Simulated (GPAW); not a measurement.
Entries from a set of simulations; values are calculated unless marked as measured.

```cif
data_ag6hcs
_symmetry_space_group_name_H-M 'P 1'
_symmetry_Int_Tables_number 1
_cell_length_a 9.4367
_cell_length_b 9.0000
_cell_length_c 37.4773
_cell_angle_alpha 90.000
_cell_angle_beta 90.000
_cell_angle_gamma 90.000
_cell_volume 3182.97
loop_
_atom_site_label
_atom_site_type_symbol
_atom_site_fract_x
_atom_site_fract_y
_atom_site_fract_z
_atom_site_occupancy
Ag1 Ag 0.50000 0.50000 0.03549 1
Ag2 Ag 0.50000 0.50000 0.10646 1
Ag3 Ag 0.50000 0.50000 0.17744 1
Ag4 Ag 0.50000 0.50000 0.24842 1
Ag5 Ag 0.50000 0.50000 0.31939 1
Ag6 Ag 0.50000 0.50000 0.39037 1
S7 S 0.38979 0.50000 0.44927 1
H8 H 0.65560 0.50000 0.48735 1
C9 C 0.43296 0.50000 0.49415 1
C10 C 0.56704 0.50000 0.50585 1
H11 H 0.34440 0.50000 0.51265 1
S12 S 0.61021 0.50000 0.55073 1
Ag13 Ag 0.50000 0.50000 0.60963 1
Ag14 Ag 0.50000 0.50000 0.68061 1
Ag15 Ag 0.50000 0.50000 0.75158 1
Ag16 Ag 0.50000 0.50000 0.82256 1
Ag17 Ag 0.50000 0.50000 0.89354 1
Ag18 Ag 0.50000 0.50000 0.96451 1
_calc_subject 'Settings that the conductance of ethene-1,2-dithiol between two Ag chains needs'
_calc_method 'GPAW LCAO, PAW setups; Landauer transmission from Green's functions with principal layers (ASE), zero bias (and 1 further level or step)'
_calc_program 'GPAW 26.7.0'
_calc_settings_of_one_run 'DZP basis, LDA, grid spacing 0.2 Å, smearing width 0.1 eV, energies (-2, 2, 0.05) eV, broadening 0.0001 eV, 1×1×2 SCF mesh, 11 k-points along the leads, period 10.64 Å, temperature 300 K, bias (0.1, 0.2, 0.5, 1, 1.5, 2) V'
_calc_cost '16 runs, 22 min in all on 1 thread of Arm Neoverse V2, shared host (the runs of this entry)'
_calc_notes 'The geometry was built from estimated bond lengths and not relaxed, so the numbers describe this model structure. Chains and heavy atoms lie in or near one plane, so the lead’s one s-like channel couples little or not at all to the π orbitals, which are odd under that mirror; the current goes mainly through σ states, and a contact out of the plane would conduct differently. The currents use the zero-bias T(E) throughout, which holds only while the bias is small against the distance to the nearest feature.'
_calc_conductance_at_the_base_settings '0.00225 G₀'
_calc_range_over_the_k_points_along_the_lead_2_to_30 '0.00225 to 0.00225 G₀'
_calc_range_over_the_grid_spacing_0p14_to_0p3_a '0.00225 to 0.00227 G₀'
_calc_range_over_the_k_points_along_the_junction_cell_1_to_6 '0.00225 to 0.00225 G₀'
_calc_range_over_the_energy_step_0p0125_to_0p2_ev '0.00222 to 0.00226 G₀'
```

[Logs are printed without paths, hosts, clocks, repeated set-up lines and the standing remarks that a program may print on its own settings, such as how far it seeks lower states.]

[Hosts, paths, dates, database ids (printed as entryN), source tags and the programs' standing remarks are cut or masked in the printed files.]
